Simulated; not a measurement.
# The 1T-PtSe2 bilayer (AA) between two gates, part 2 of 3

How does the 1T-PtSe2 bilayer (AA) take up charge from its gate?

Plane-wave DFT, PBE-D3(BJ), built-in PAW (the session's first sound run).

So far. Step 2 (Relaxation): The lattice constant a goes from 3.750 to 3.735 Å.

### Step 3. Gated layer, added electrons 0, start network

The slab is cut off from its images along the normal. A charged sheet stands for each gate, the layer takes the opposite charge, and a barrier ahead of the sheet keeps electrons from leaking to it. The uncharged case sets the zero; a dense mesh is needed because few carriers fill a small part of the zone.

The cell differs from the one that the last finished run ended in (c 46.235 → 45.181 Å).

input.yaml

```yaml
crystal:
  lattice:
    - [3.7350412726, 0.0, 0.0]
    - [-1.8675206363, 3.2346406263, 0.0]
    - [0.0, 0.0, 45.1812791911]
  atoms:
    - { symbol: Se, position: [0.6666666667, 0.3333333333, 0.4161015433] }
    - { symbol: Pt, position: [0.0, 0.0, 0.4453421983] }
    - { symbol: Se, position: [0.3333333333, 0.6666666667, 0.4738605434] }
    - { symbol: Se, position: [0.6666666667, 0.3333333333, 0.5261394566] }
    - { symbol: Pt, position: [0.0, 0.0, 0.5546578017] }
    - { symbol: Se, position: [0.3333333333, 0.6666666667, 0.5838984567] }
  periodic: [true, true, false]
  symmetry: { detect: true }
kpoints:
  mp_grid: { grid: [42, 42, 1] }
  band_path:
    path: [[0, 0, 0], [0.5, 0, 0], [0.33333333, 0.33333333, 0], [0, 0, 0]]
    npoints: 16
hamiltonian:
  xc: pbe
  dispersion: d3bj
scf:
  occupations: { method: fermi_dirac, width: 0.02585 }
  convergence: { dr2_threshold: 1.0e-10 }
output:
  forces: true
  eigenvalues: true
  dos: { projected: true, e_range: [-3, 3], de: 0.01 }
  write_potential: true
  write_density: true
  volumetric_format: npy
  elf: true
external_charges:
  - { charge: 0, barrier: 10, axis: 3, height: 29.881, sigma: 0.25 }
  - { charge: 0, barrier: 10, axis: 3, height: 15.3, sigma: 0.25 }
```

On the command line:

```bash
dft run input.yaml --threads 4 --pin off --max-ram 16384MiB --backend cpu --events-out ev --progress --plain --runs-dir out
```

Numbers of over 12 decimals in the logs are rounded to 6 here.

The program printed:

```text
[...]
Crystal: 6 atoms, lattice volume = 545.858 Å³
Basis set: ecut = 420 eV, 10723 PW (Γ), exchange–correlation on 50×50×640 points (8 copies of the dense FFT grid, shifted against one another)
Bands: 60, of which v1, the nominal top of the filled ones, is band 50 counted from 1 (49 counted from 0)
Symmetry: 6 space group operations
k-points: 169 of 1764 (time reversal used)
[...]
SCF iter   1: F=—  HF=-46926.934878 eV  |F-HF|=—  |Δ(HF+E_count)|=         —  Δρ=1.98e-3  dr2=4.84e-2  ethr=1.77e-3  ⟨swp⟩=19.7  Hψ=71870  notcnv=0  defer=109
[...]
SCF iter  14: F=-46926.920064 eV  HF=-46926.920064 eV  |F-HF|=2.33e-10  |Δ(HF+E_count)|=  5.53e-10  Δρ=6.90e-8  dr2=2.00e-11  ethr=1.00e-12  ⟨swp⟩=25.3  Hψ=85382  notcnv=0
SCF 1 converged in 14 iterations: F = -46926.920064 eV  dr2 = 2.00e-11
[...]
NSCF: frozen V_eff on 49 k-points
WARN: The output density's exchange-correlation potential varies sharply where the density is thin. Do not read a vacuum level from v_tot or v_xc, or from such a field of the output density. On a cell that repeats whose density bears no net charge and no dipole along the vacuum's axis use v_es (v_loc + v_h of the components); under efield.dipole_correction with no amplitude use v_es + v_field, which holds any externa [...]
SCF converged after 14 iterations
Free energy (F): -46926.920064 eV
[...]
Internal energy: -46926.919902 eV  (E = F + TS)
E sigma→0 (E₀):  -46926.919983 eV
Entropy (-TS):   -0.000162 eV (-0.027 meV/atom)
Fermi energy:    -4.629653 eV
[...]
--- Forces (eV/Å), atoms and charges each counted from 1 ---
  atom   1  Se     0.00000000    -0.00000000     0.00811439
  atom   2  Pt    -0.00000000     0.00000000    -0.00117392
  atom   3  Se    -0.00000000     0.00000000    -0.00137851
  atom   4  Se     0.00000000    -0.00000000     0.00137898
  atom   5  Pt     0.00000000    -0.00000000     0.00117232
  atom   6  Se    -0.00000000     0.00000000    -0.00812024
  external charge   1     0.00000000     0.00000000     0.00865190
  external charge   2     0.00000000     0.00000000    -0.00864523
  max |Σ_I F_I| component, the external charges' with the atoms': 2.88e-7 eV/Å
--- Band table (eV; the first three rows and the last of 169) ---
  k-point 0: bands = [... 46 lower, -5.9899, -5.6719, -5.6719, -5.0208, -3.0828, -3.0828, -2.5530, -2.5530, ... 6 higher]
  k-point 1: bands = [... 46 lower, -5.9890, -5.6818, -5.6705, -4.9856, -3.1292, -3.0948, -2.5994, -2.5601, ... 6 higher]
  k-point 2: bands = [... 46 lower, -5.9873, -5.7100, -5.6669, -4.8995, -3.2518, -3.1290, -2.7298, -2.5808, ... 6 higher]
  k-point 168: bands = [... 46 lower, -6.9512, -6.9512, -6.5078, -6.5078, -4.3236, -4.3236, -3.1689, -3.1689, ... 6 higher]
```

Run time: 5 min. Hardware: 4 threads of Arm Neoverse V1, shared host; peak memory 3.5 GiB.

Numbers from this step:

- energy at zero smearing: -46926.9200 eV
- gap along the path: 0.2243 eV
- smallest direct gap along the path: 0.8001 eV
- gap, the smaller of path and mesh: 0.2143 eV
- potential beyond the upper barrier and gate, less the barrier, from the Fermi level: 4.630 eV

Running mean over a fixed 2.7 Å (it still follows the layers) of the planar mean; beyond a gate it holds the 10 eV model barrier. Electron's electrostatic potential energy less the Fermi level against z:

```csv
z (Å),electron's electrostatic potential energy less the Fermi level (eV)
4,14.6
5,14.6
6,14.6
7,14.6
8,14.6
9,14.6
10,14.6
11,14.6
12,14.6
13,14.6
14,14.2
15,10.7
16,6.95
17,3.39
18,0.0626
19,-5.73
20,-8.53
21,-7.13
22,-2.47
23,-2.06
24,-6.27
25,-8.55
26,-6.73
27,-0.794
28,2.86
29,6.24
30,10.1
31,13.7
32,14.6
33,14.6
34,14.6
35,14.6
36,14.6
37,14.6
38,14.6
39,14.6
40,14.6
41,14.6
```

The density of states has structure finer than the step of the table below, so its rows give means over 0.2 eV, whole bins alone (the curve runs from -3 to 2.11 eV). Peaks (eV: height): -2.35: 10.9, -2.01: 11.1, -1.86: 8.39, -1.45: 9.86, -1.36: 9.24, 1.17: 8.84, 1.53: 8.35.

Density of states against energy, zero at the Fermi level of the run, which the smearing sets inside the gap; means over each step:

energy (eV), density of states (states/eV a cell) and a bar:
```
     -2.8        3.7 #################
     -2.6        4.1 ###################
     -2.4        6.3 #############################
     -2.2        4.4 ####################
     -2.0        6.6 ##############################
     -1.8        5.1 #######################
     -1.6        5.5 #########################
     -1.4        5.8 ##########################
     -1.2        4.0 ##################
     -1.0        2.2 ##########
     -0.8        1.5 #######
     -0.6        0.6 ###
     -0.4        0.4 ##
     -0.2        0.8 ####
      0.0        0.0 
      0.2        2.4 ###########
      0.4        4.1 ###################
      0.6        2.7 ############
      0.8        4.5 ####################
      1.0        4.4 ####################
      1.2        5.8 ##########################
      1.4        5.6 ##########################
      1.6        6.1 ############################
      1.8        3.2 ##############
      2.0        1.1 #####
```

Projected DOS per atom over height of the atomic layer and energy from the Fermi level. Layers: Se Pt Se Se Pt Se from below.

Ten even steps from '0' (0.02 states/eV) to '9' (1.28 states/eV), each cell a mean:
```
111111
435534
769967
658856
656656
555555
332233
653356
110011
000000
000000
000000
201102
514415
725527
958859
756657
887788
665566
796697
464464
464464
```
Columns: height of the atomic layer (Å) from 18.8 to 26.4 (not evenly spaced); rows upwards: energy from the Fermi level (eV) from -2.98 to 2.07.

Electronic bands along the path, in eV, zero at the Fermi level of the run, which the smearing sets inside the gap:

```csv
point,band 47,band 48,band 49,band 50,band 51,band 52,band 53,band 54
Γ,-1.36,-1.04,-1.04,-0.39,1.55,1.55,2.08,2.08
halfway,-1.72,-1.47,-1.34,-0.86,0.11,1.08,1.24,1.78
M,-3.02,-2.87,-2.75,-1.81,0.96,1.17,1.54,1.99
halfway,-2.68,-2.36,-2.06,-1.67,0.64,0.81,1.12,1.75
K,-2.32,-2.32,-1.88,-1.88,0.31,0.31,1.46,1.46
halfway,-1.73,-1.58,-1.50,-0.84,0.45,0.76,0.79,1.66
Γ,-1.36,-1.04,-1.04,-0.39,1.55,1.55,2.08,2.08
```

Electrostatic potential energy in the ca plane at fractional y = 0.000, with atoms of Pt within 0.2 Å of it. With pseudopotentials it is smooth inside the atoms' cores, unlike the true potential.

Ten even steps from '0' (-72 eV) to '9' (10 eV), each cell a mean:
```
99999999999988888888872000478888887510026888
99999999999988888888875223688888888742257888
99999999999988888888887767788888888776678888
99999999999988888888788888878888887888888788
99999999999988888887778888777888877788887778
99999999999988888888778888877888877788887778
99999999999988888888888777888888888877788888
99999999999988888888886545788888888764467888
99999999999988888888873001578888888620037888
99999999999988888888861000478888887400016888
```
Columns run along c (16.0 Å, from fractional 0.25 to 0.61 of the cell; values clipped at the 3rd and 97th percentile), rows up along a (3.7 Å). Atoms in or near the plane, at fractional coordinates: Pt at (0.45, 0.00), Pt at (0.55, 0.00).

ELF in the ca plane at fractional y = 0.000, with atoms of Pt within 0.2 Å of it. It is the smooth field of the valence electrons, not physical close to the nuclei.

Values, 6 rows by 16 columns, each cell a mean:
```
0.00 0.00 0.00 0.00 0.00 0.01 0.05 0.25 0.58 0.47 0.16 0.04 0.27 0.60 0.45 0.15
0.00 0.00 0.00 0.00 0.00 0.05 0.26 0.41 0.33 0.35 0.32 0.14 0.39 0.33 0.35 0.39
0.00 0.00 0.00 0.00 0.01 0.16 0.58 0.61 0.28 0.41 0.53 0.28 0.58 0.26 0.44 0.65
0.00 0.00 0.00 0.00 0.01 0.13 0.51 0.58 0.29 0.40 0.49 0.24 0.55 0.27 0.42 0.60
0.00 0.00 0.00 0.00 0.00 0.03 0.16 0.32 0.39 0.35 0.24 0.09 0.31 0.40 0.34 0.28
0.00 0.00 0.00 0.00 0.00 0.00 0.03 0.26 0.63 0.54 0.15 0.03 0.29 0.64 0.51 0.14
```
Columns run along c (16.0 Å, from fractional 0.25 to 0.61 of the cell), rows up along a (3.7 Å). Atoms in or near the plane, at fractional coordinates: Pt at (0.45, 0.00), Pt at (0.55, 0.00).

Valence density in the ca plane at fractional y = 0.000, with atoms of Pt within 0.2 Å of it. It is the smooth field of the valence electrons, not physical close to the nuclei.

Ten steps, logarithmic in the rise over the least value, from '0' (0 e/Å³) to '9' (11 e/Å³), each cell a mean:
```
00000000000000000001247998631000013589974210
00000000000000000001235776421100012467753210
00000000000000000011223444322111122334432211
00000000000000000012222222222211122222222221
00000000000000000112332222232211223222222322
00000000000000000112222222232211223222222221
00000000000000000012223333322111122233332221
00000000000000000001234565321100112356643211
00000000000000000001236897531000012578874210
00000000000000000001248999631000013689985210
```
Columns run along c (16.0 Å, from fractional 0.25 to 0.61 of the cell), rows up along a (3.7 Å). Atoms in or near the plane, at fractional coordinates: Pt at (0.45, 0.00), Pt at (0.55, 0.00).

The gap, the smaller of path and mesh, is 0.214 eV.

### Step 4. Gated layer, added electrons 1×10¹³ per cm²

Edit input.yaml of step 3 so:

```diff
@@ -14,2 +14,3 @@
   symmetry: { detect: true }
+total_charge: -0.012082
 kpoints:
@@ -28,3 +29,2 @@
   eigenvalues: true
-  dos: { projected: true, e_range: [-3, 3], de: 0.01 }
   write_potential: true
@@ -32,5 +32,6 @@
   volumetric_format: npy
-  elf: true
 external_charges:
   - { charge: 0, barrier: 10, axis: 3, height: 29.881, sigma: 0.25 }
+  - { charge: 0.006041, axis: 3, height: 31.381, sigma: 0.5 }
   - { charge: 0, barrier: 10, axis: 3, height: 15.3, sigma: 0.25 }
+  - { charge: 0.006041, axis: 3, height: 13.8, sigma: 0.5 }
```

The program printed:

```text
[...]
Crystal: 6 atoms, lattice volume = 545.858 Å³
Basis set: ecut = 420 eV, 10723 PW (Γ), exchange–correlation on 50×50×640 points (8 copies of the dense FFT grid, shifted against one another)
Bands: 61, of which v1, the nominal top of the filled ones, is band 50 counted from 1 (49 counted from 0)
Symmetry: 6 space group operations
k-points: 169 of 1764 (time reversal used)
[...]
SCF iter   1: F=—  HF=-46928.520240 eV  |F-HF|=—  |Δ(HF+E_count)|=         —  Δρ=3.91e-2  dr2=8.71e0  ethr=3.10e-3  ⟨swp⟩=19.4  Hψ=74039  notcnv=0  defer=3
[...]
SCF iter  14: F=-46926.973333 eV  HF=-46926.973333 eV  |F-HF|=5.24e-10  |Δ(HF+E_count)|=   1.47e-9  Δρ=3.97e-8  dr2=4.22e-11  ethr=1.00e-12  ⟨swp⟩=25.9  Hψ=91454  notcnv=0
SCF 1 converged in 14 iterations: F = -46926.973333 eV  dr2 = 4.22e-11
[...]
SCF converged after 14 iterations
Free energy (F): -46926.973333 eV
[...]
Internal energy: -46926.972373 eV  (E = F + TS)
E sigma→0 (E₀):  -46926.972853 eV
Entropy (-TS):   -0.000959 eV (-0.160 meV/atom)
Fermi energy:    -4.197054 eV
[...]
--- Forces (eV/Å), atoms and charges each counted from 1 ---
  atom   1  Se     0.00000000    -0.00000000     0.00644467
  atom   2  Pt    -0.00000000     0.00000000    -0.00222396
  atom   3  Se    -0.00000000     0.00000000     0.00148633
  atom   4  Se     0.00000000    -0.00000000    -0.00148499
  atom   5  Pt     0.00000000    -0.00000000     0.00222080
  atom   6  Se    -0.00000000     0.00000000    -0.00645049
  external charge   1     0.00000000     0.00000000     0.00918733
  external charge   2     0.00000000     0.00000000    -0.00027305
  external charge   3     0.00000000     0.00000000    -0.00918034
  external charge   4     0.00000000     0.00000000     0.00027305
  max |Σ_I F_I| component, the external charges' with the atoms': 6.47e-7 eV/Å
--- Band table (eV; the first three rows and the last of 169) ---
  k-point 0: bands = [... 46 lower, -5.6413, -5.3237, -5.3237, -4.6770, -2.7345, -2.7345, -2.2044, -2.2044, ... 7 higher]
  k-point 1: bands = [... 46 lower, -5.6404, -5.3338, -5.3223, -4.6413, -2.7810, -2.7465, -2.2509, -2.2115, ... 7 higher]
  k-point 2: bands = [... 46 lower, -5.6387, -5.3628, -5.3187, -4.5542, -2.9038, -2.7808, -2.3814, -2.2323, ... 7 higher]
  k-point 168: bands = [... 46 lower, -6.6014, -6.6014, -6.1602, -6.1602, -3.9773, -3.9773, -2.8224, -2.8224, ... 7 higher]
```

Wall time 5.4 min (4 threads); peak memory 3.5 GiB; 21 min of CPU time.

This step gave:

```yaml
energy_at_zero_smearing: -46926.9729 eV
potential_beyond_the_upper_barrier_and_gate_less_the_barrier_from_the_fermi_level: 4.197 eV
```

The electronic bands at the labelled points (eV, zero at the Fermi level):

```csv
point,band 47,band 48,band 49,band 50,band 51,band 52,band 53,band 54
Γ,-1.44,-1.13,-1.13,-0.48,1.46,1.46,1.99,1.99
halfway,-1.81,-1.56,-1.42,-0.95,0.02,1.00,1.15,1.70
M,-3.11,-2.96,-2.83,-1.90,0.88,1.09,1.45,1.91
halfway,-2.77,-2.45,-2.14,-1.75,0.55,0.73,1.03,1.67
K,-2.40,-2.40,-1.96,-1.96,0.22,0.22,1.37,1.37
halfway,-1.82,-1.67,-1.59,-0.92,0.36,0.67,0.70,1.58
Γ,-1.44,-1.13,-1.13,-0.48,1.46,1.46,1.99,1.99
```

Against the uncharged case this takes +0.43 V.

### Step 5. Gated layer, added electrons 3×10¹³ per cm²

Edit input.yaml of step 4 so:

```diff
@@ -14,3 +14,3 @@
   symmetry: { detect: true }
-total_charge: -0.012082
+total_charge: -0.036244
 kpoints:
@@ -34,4 +34,4 @@
   - { charge: 0, barrier: 10, axis: 3, height: 29.881, sigma: 0.25 }
-  - { charge: 0.006041, axis: 3, height: 31.381, sigma: 0.5 }
+  - { charge: 0.018122, axis: 3, height: 31.381, sigma: 0.5 }
   - { charge: 0, barrier: 10, axis: 3, height: 15.3, sigma: 0.25 }
-  - { charge: 0.006041, axis: 3, height: 13.8, sigma: 0.5 }
+  - { charge: 0.018122, axis: 3, height: 13.8, sigma: 0.5 }
```

The program printed:

```text
[...]
Crystal: 6 atoms, lattice volume = 545.858 Å³
Basis set: ecut = 420 eV, 10723 PW (Γ), exchange–correlation on 50×50×640 points (8 copies of the dense FFT grid, shifted against one another)
Bands: 61, of which v1, the nominal top of the filled ones, is band 50 counted from 1 (49 counted from 0)
Symmetry: 6 space group operations
k-points: 169 of 1764 (time reversal used)
[...]
--- Band table (eV; the first three rows and the last of 169) ---
  k-point 0: bands = [... 46 lower, -4.9475, -4.6306, -4.6306, -3.9931, -2.0412, -2.0412, -1.5106, -1.5106, ... 7 higher]
  k-point 1: bands = [... 46 lower, -4.9466, -4.6412, -4.6292, -3.9564, -2.0879, -2.0532, -1.5571, -1.5177, ... 7 higher]
  k-point 2: bands = [... 46 lower, -4.9448, -4.6716, -4.6256, -3.8672, -2.2112, -2.0875, -1.6878, -1.5384, ... 7 higher]
  k-point 168: bands = [... 46 lower, -5.9053, -5.9053, -5.4682, -5.4682, -3.2880, -3.2880, -2.1328, -2.1328, ... 7 higher]
[key lines of the parts left out:]
SCF converged after 13 iterations
Free energy (F): -46927.067118 eV
Fermi energy:    -3.469690 eV
```

The job ended after 5.7 min (4 threads; peak memory 3.5 GiB).

The electronic bands at the labelled points (eV, zero at the Fermi level):

```csv
point,band 47,band 48,band 49,band 50,band 51,band 52,band 53,band 54
Γ,-1.48,-1.16,-1.16,-0.52,1.43,1.43,1.96,1.96
halfway,-1.84,-1.60,-1.45,-1.00,-0.02,0.96,1.11,1.66
M,-3.14,-3.00,-2.87,-1.94,0.84,1.06,1.41,1.87
halfway,-2.80,-2.49,-2.18,-1.78,0.52,0.69,0.99,1.63
K,-2.44,-2.44,-2.00,-2.00,0.18,0.18,1.34,1.34
halfway,-1.85,-1.71,-1.63,-0.96,0.32,0.63,0.66,1.54
Γ,-1.48,-1.16,-1.16,-0.52,1.43,1.43,1.96,1.96
```

Against the uncharged case this takes +1.16 V.

### Step 6. Gated layer, added electrons 6×10¹³ per cm²

Edit input.yaml of step 5 so:

```diff
@@ -14,3 +14,3 @@
   symmetry: { detect: true }
-total_charge: -0.036244
+total_charge: -0.07249
 kpoints:
@@ -34,4 +34,4 @@
   - { charge: 0, barrier: 10, axis: 3, height: 29.881, sigma: 0.25 }
-  - { charge: 0.018122, axis: 3, height: 31.381, sigma: 0.5 }
+  - { charge: 0.036245, axis: 3, height: 31.381, sigma: 0.5 }
   - { charge: 0, barrier: 10, axis: 3, height: 15.3, sigma: 0.25 }
-  - { charge: 0.018122, axis: 3, height: 13.8, sigma: 0.5 }
+  - { charge: 0.036245, axis: 3, height: 13.8, sigma: 0.5 }
```

The program printed:

```text
[...]
Crystal: 6 atoms, lattice volume = 545.858 Å³
Basis set: ecut = 420 eV, 10723 PW (Γ), exchange–correlation on 50×50×640 points (8 copies of the dense FFT grid, shifted against one another)
Bands: 61, of which v1, the nominal top of the filled ones, is band 50 counted from 1 (49 counted from 0)
Symmetry: 6 space group operations
k-points: 169 of 1764 (time reversal used)
[...]
--- Band table (eV; the first three rows and the last of 169) ---
  k-point 0: bands = [... 46 lower, -3.9150, -3.5991, -3.5991, -2.9758, -1.0093, -1.0093, -0.4779, -0.4779, ... 7 higher]
  k-point 1: bands = [... 46 lower, -3.9140, -3.6104, -3.5977, -2.9375, -1.0563, -1.0213, -0.5246, -0.4850, ... 7 higher]
  k-point 2: bands = [... 46 lower, -3.9121, -3.6430, -3.5940, -2.8450, -1.1805, -1.0557, -0.6556, -0.5057, ... 7 higher]
  k-point 168: bands = [... 46 lower, -4.8694, -4.8694, -4.4384, -4.4384, -2.2621, -2.2621, -1.1067, -1.1067, ... 7 higher]
[key lines of the parts left out:]
SCF converged after 11 iterations
Free energy (F): -46927.177801 eV
Fermi energy:    -2.411972 eV
```

Wall time 5 min (4 threads); peak memory 3.5 GiB; 20 min of CPU time.

Against the uncharged case this takes +2.22 V.

### Step 7. Gated layer, added electrons 10×10¹³ per cm²

Edit input.yaml of step 6 so:

```diff
@@ -14,3 +14,3 @@
   symmetry: { detect: true }
-total_charge: -0.07249
+total_charge: -0.120816
 kpoints:
@@ -34,4 +34,4 @@
   - { charge: 0, barrier: 10, axis: 3, height: 29.881, sigma: 0.25 }
-  - { charge: 0.036245, axis: 3, height: 31.381, sigma: 0.5 }
+  - { charge: 0.060408, axis: 3, height: 31.381, sigma: 0.5 }
   - { charge: 0, barrier: 10, axis: 3, height: 15.3, sigma: 0.25 }
-  - { charge: 0.036245, axis: 3, height: 13.8, sigma: 0.5 }
+  - { charge: 0.060408, axis: 3, height: 13.8, sigma: 0.5 }
```

The program printed:

```text
[...]
Crystal: 6 atoms, lattice volume = 545.858 Å³
Basis set: ecut = 420 eV, 10723 PW (Γ), exchange–correlation on 50×50×640 points (8 copies of the dense FFT grid, shifted against one another)
Bands: 61, of which v1, the nominal top of the filled ones, is band 50 counted from 1 (49 counted from 0)
Symmetry: 6 space group operations
k-points: 169 of 1764 (time reversal used)
[...]
--- Band table (eV; the first three rows and the last of 169) ---
  k-point 0: bands = [... 46 lower, -2.5553, -2.2408, -2.2408, -1.6374, 0.3496, 0.3496, 0.8820, 0.8820, ... 7 higher]
  k-point 1: bands = [... 46 lower, -2.5543, -2.2530, -2.2393, -1.5969, 0.3021, 0.3376, 0.8352, 0.8750, ... 7 higher]
  k-point 2: bands = [... 46 lower, -2.5522, -2.2884, -2.2355, -1.4998, 0.1766, 0.3032, 0.7037, 0.8542, ... 7 higher]
  k-point 168: bands = [... 46 lower, -3.5054, -3.5054, -3.0822, -3.0822, -0.9113, -0.9113, 0.2441, 0.2441, ... 7 higher]
[key lines of the parts left out:]
SCF converged after 12 iterations
Free energy (F): -46927.270788 eV
Fermi energy:    -1.033388 eV
```

Run time: 5.4 min. Hardware: 4 threads; peak memory 3.5 GiB; 21 min of CPU time.

Against the uncharged case this takes +3.60 V.

[end of part 2 of 3]

[Logs are printed without paths, hosts, clocks, repeated set-up lines and the standing remarks that a program may print on its own settings, such as how far it seeks lower states.]

[Hosts, paths, dates, database ids (printed as entryN), source tags and the programs' standing remarks are cut or masked in the printed files.]

[Maps of the electrostatic potential energy from the program leave out the sawtooth potential of an applied field or a dipole correction, so their vacuum need not be flat; planar profiles and work functions include it.]

[The density of states shown here was stored with 400 of the rows of the run's finer table, so its peaks can read low, often by over a quarter, or be missed, and its means over a window can be off by a tenth or more.]
